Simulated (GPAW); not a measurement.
# Work function of 1T-NiS2 monolayer at several levels, part 3 of 3

Aim: the work function of both faces of 1T-NiS2 monolayer, and its spread over functionals and bases. Where a layer proves gapped, the work function hangs on where the smearing puts the Fermi level, and the band edges take its place.

GPAW 26.7.0; GPAW, PAW setups; layer in a repeated cell with vacuum, relaxation of atoms and in-plane cell (the session's first sound run).

So far, upper work function (eV): step 3 (the slab's potential, PBE, GPAW) 5.55; step 6 (RPBE) 5.47; step 7 (revPBE) 5.46; step 8 (LDA) 5.77; step 9 (mode fd, grid spacing 0.18 Å, PBE, GPAW) 5.55.

## Step 10: Atomic orbitals: mode = "lcao"

Atom-centred orbitals end a few angstrom from the surface, which tests how much the density's tail matters.

run.py

```python
import json
import numpy as np
from ase import Atoms
from gpaw import GPAW

slab = Atoms(
    ['S', 'Ni', 'S'],
    positions=[
        [1.67657, 0.96797, 9.00000],
        [0.00000, 0.00000, 10.17643],
        [-0.00000, 1.93593, 11.35285]],
    cell=[[3.35314, 0.0, 0.0], [-1.67657, 2.90391, 0.0], [0.0, 0.0, 20.3528]],
    pbc=[True, True, False])

slab.calc = GPAW(mode='lcao', basis='dzp', h=0.18, xc='PBE', kpts={'size': (9, 9, 1), 'gamma': True},
                 occupations={'name': 'fermi-dirac', 'width': 0.05}, nbands='120%',
                 convergence={'density': 1e-05}, maxiter=200,
                 poissonsolver={'dipolelayer': 'xy'},
                 symmetry={'tolerance': 1e-3}, txt='slab.txt')
result = {}
energy = slab.get_potential_energy()
fermi = slab.calc.get_fermi_level()
v = slab.calc.get_electrostatic_potential().mean((0, 1)) - fermi
n = slab.calc.get_pseudo_density().mean((0, 1))
L = slab.cell[2, 2]
z = np.arange(len(v)) * L / len(v)
low, high = slab.positions[:, 2].min(), slab.positions[:, 2].max()
below, above = np.interp([low - 6.8, high + 6.8], z, v)
slopes = [np.interp(x, z, np.gradient(v, z)) for x in (low - 6.8, high + 6.8)]
eps = np.array([[slab.calc.get_eigenvalues(k, s) for k in range(len(slab.calc.get_ibz_k_points()))]
                for s in range(slab.calc.get_number_of_spins())]) - fermi
top, bottom = eps[eps < 0].max(), eps[eps > 0].min()
dipole = slab.get_dipole_moment()[2]
print(f'energy {energy:.4f} eV, Fermi level {fermi:.4f} eV, dipole {dipole:.5f} e A')
print(f'potential 6.8 A off the faces, from the Fermi level: lower {below:.4f} eV, upper {above:.4f} eV')
print(f'slope of the potential there: lower {slopes[0]:.5f}, upper {slopes[1]:.5f} eV/A')
print(f'nearest levels on the mesh: {top:.4f} and {bottom:.4f} eV')
print('magnetic moment', round(slab.get_magnetic_moment(), 3))
result.update(energy=energy, fermi=fermi, dipole=dipole, below=below, above=above, slopes=slopes, edges=[top, bottom],
              z=z.tolist(), v=v.tolist(), n=n.tolist(), positions=slab.positions.tolist(),
              forces=slab.get_forces(apply_constraint=False).tolist(), moments=slab.get_magnetic_moments().tolist())
json.dump(result, open('result.json', 'w'))
```

Command:

```console
$ OMP_NUM_THREADS=1 OPENBLAS_NUM_THREADS=1 python run.py
```

Elapsed: 35 s, on 1 thread of Arm Neoverse V1, shared host; peak memory 0.24 GiB.

Numbers from this step:

```yaml
dipole_along_the_normal: 3.90e-4 e·Å
levels_nearest_the_fermi_level_on_the_mesh: -0.2904, 0.3523 eV from the Fermi level
upper_work_function: 5.509 eV
lower_work_function: 5.517 eV
upper_ionisation_energy: 5.799 eV
```

The highest filled level lies 0.290 eV under the Fermi level, so the ionisation energy from the upper face is 5.509 + 0.290 = 5.799 eV, against 5.830 eV in the base run.

## Step 11: Cost and result by level

Times are for 1 thread of Arm Neoverse V1, shared host. Results by setting:

```
no.         run  upper ionisation energy (eV)  time  memory (GiB)
  1          pw                         5.830  22 s          0.18
  2     vdW DF2                         6.262  29 s          0.31
  3  optPBE vdW                         6.074  31 s          0.31
  4        RPBE                         5.756  22 s          0.18
  5      revPBE                         5.746  22 s          0.18
  6         LDA                         6.015  21 s          0.18
  7          fd                         5.827  61 s          0.38
  8        lcao                         5.799  35 s          0.24
```

## Step 12: Side by side

Results and costs are gathered.

This step: comparison of work functions, dipole and cost (GPAW 26.7.0).

Ladder, by row:

```
      step  code  work function, upper (eV)  work function, lower (eV)  dipole (e Å)  wall time (s)  peak memory (GiB)  threads
        pw  GPAW                      5.553                      5.561       3.98e-4          21.95               0.18        1
   vdW-DF2  GPAW                      5.981                       5.99       3.97e-4          29.25               0.31        1
optPBE-vdW  GPAW                      5.803                      5.812       3.97e-4          30.93               0.31        1
      RPBE  GPAW                      5.465                      5.473       3.98e-4          21.82               0.18        1
    revPBE  GPAW                      5.457                      5.466       3.98e-4          21.66               0.18        1
       LDA  GPAW                      5.773                      5.781       3.99e-4          21.01               0.18        1
        fd  GPAW                      5.552                       5.56       3.89e-4          61.12               0.38        1
      lcao  GPAW                      5.509                      5.517       3.90e-4          34.72               0.24        1
```

## Step 13: A changed run

One more run, with changed settings.

This step: GPAW, PAW setups; slab in vacuum (GPAW 26.7.0).

Changes to run.py since step 10:

```diff
@@ -3,3 +3,3 @@
 from ase import Atoms
-from gpaw import GPAW
+from gpaw import GPAW, PW
 
@@ -14,5 +14,5 @@
 
-slab.calc = GPAW(mode='lcao', basis='dzp', h=0.18, xc='PBE', kpts={'size': (9, 9, 1), 'gamma': True},
-                 occupations={'name': 'fermi-dirac', 'width': 0.05}, nbands='120%',
-                 convergence={'density': 1e-05}, maxiter=200,
+slab.calc = GPAW(mode=PW(400), xc='PBE', kpts={'size': (9, 9, 1), 'gamma': True},
+                 occupations={'name': 'fermi-dirac', 'width': 0.05}, nbands='160%',
+                 convergence={'density': 1e-05}, maxiter=3,
                  poissonsolver={'dipolelayer': 'xy'},
```

Wall time 5.9 s (1 thread); peak memory 0.18 GiB.

The run stopped without converging, so none of its numbers is a property of the system.

The fault put into the input: too few SCF iterations (maxiter = 3).

## Step 14: Outcome

```
work function, upper and lower face (Fermi level placed in the gap by the smearing) : 5.553 and 5.561 eV
ionisation energy from the upper face (highest filled level on the mesh)            : 5.83 eV
electron affinity from the upper face (lowest empty Kohn-Sham level on the mesh)    : 5.21 eV
dipole along the normal                                                             : 4.0e-4 e Å
```

**Reading.** With plane waves and PBE the ionisation energy from the upper face is 5.83 eV and the Kohn-Sham electron affinity 5.21 eV. The levels nearest the Fermi level on the mesh lie 0.619 eV apart, so the slab is gapped there: the smearing puts the Fermi level inside the gap, and from either face the ionisation energy is the work function plus 0.28 eV. Both are Kohn-Sham levels on the mesh, and semilocal gaps are too small, so the affinity tends to come out too large and the ionisation energy too small. Work functions of a gapped slab move with the place of the Fermi level in the gap; over the runs without a planted fault the highest filled level on the mesh lies 5.75 (revPBE) to 6.26 eV (vdW-DF2) under the upper vacuum level. The small printed dipole stands for a step of -7.4 meV from the lower to the upper face, and the probes find -8.3 meV; values this small are near the numerical noise of both. The runs had no spin polarisation, so a magnetic state, which thin layers of d-metal atoms can have, wasn't tested. The layer's cell and atoms come from the relaxation; spin-orbit coupling and temperature are left out.

[Logs are printed without paths, hosts, clocks, repeated set-up lines and the standing remarks that a program may print on its own settings, such as how far it seeks lower states.]

[Hosts, paths, dates, database ids (printed as entryN), source tags and the programs' standing remarks are cut or masked in the printed files.]
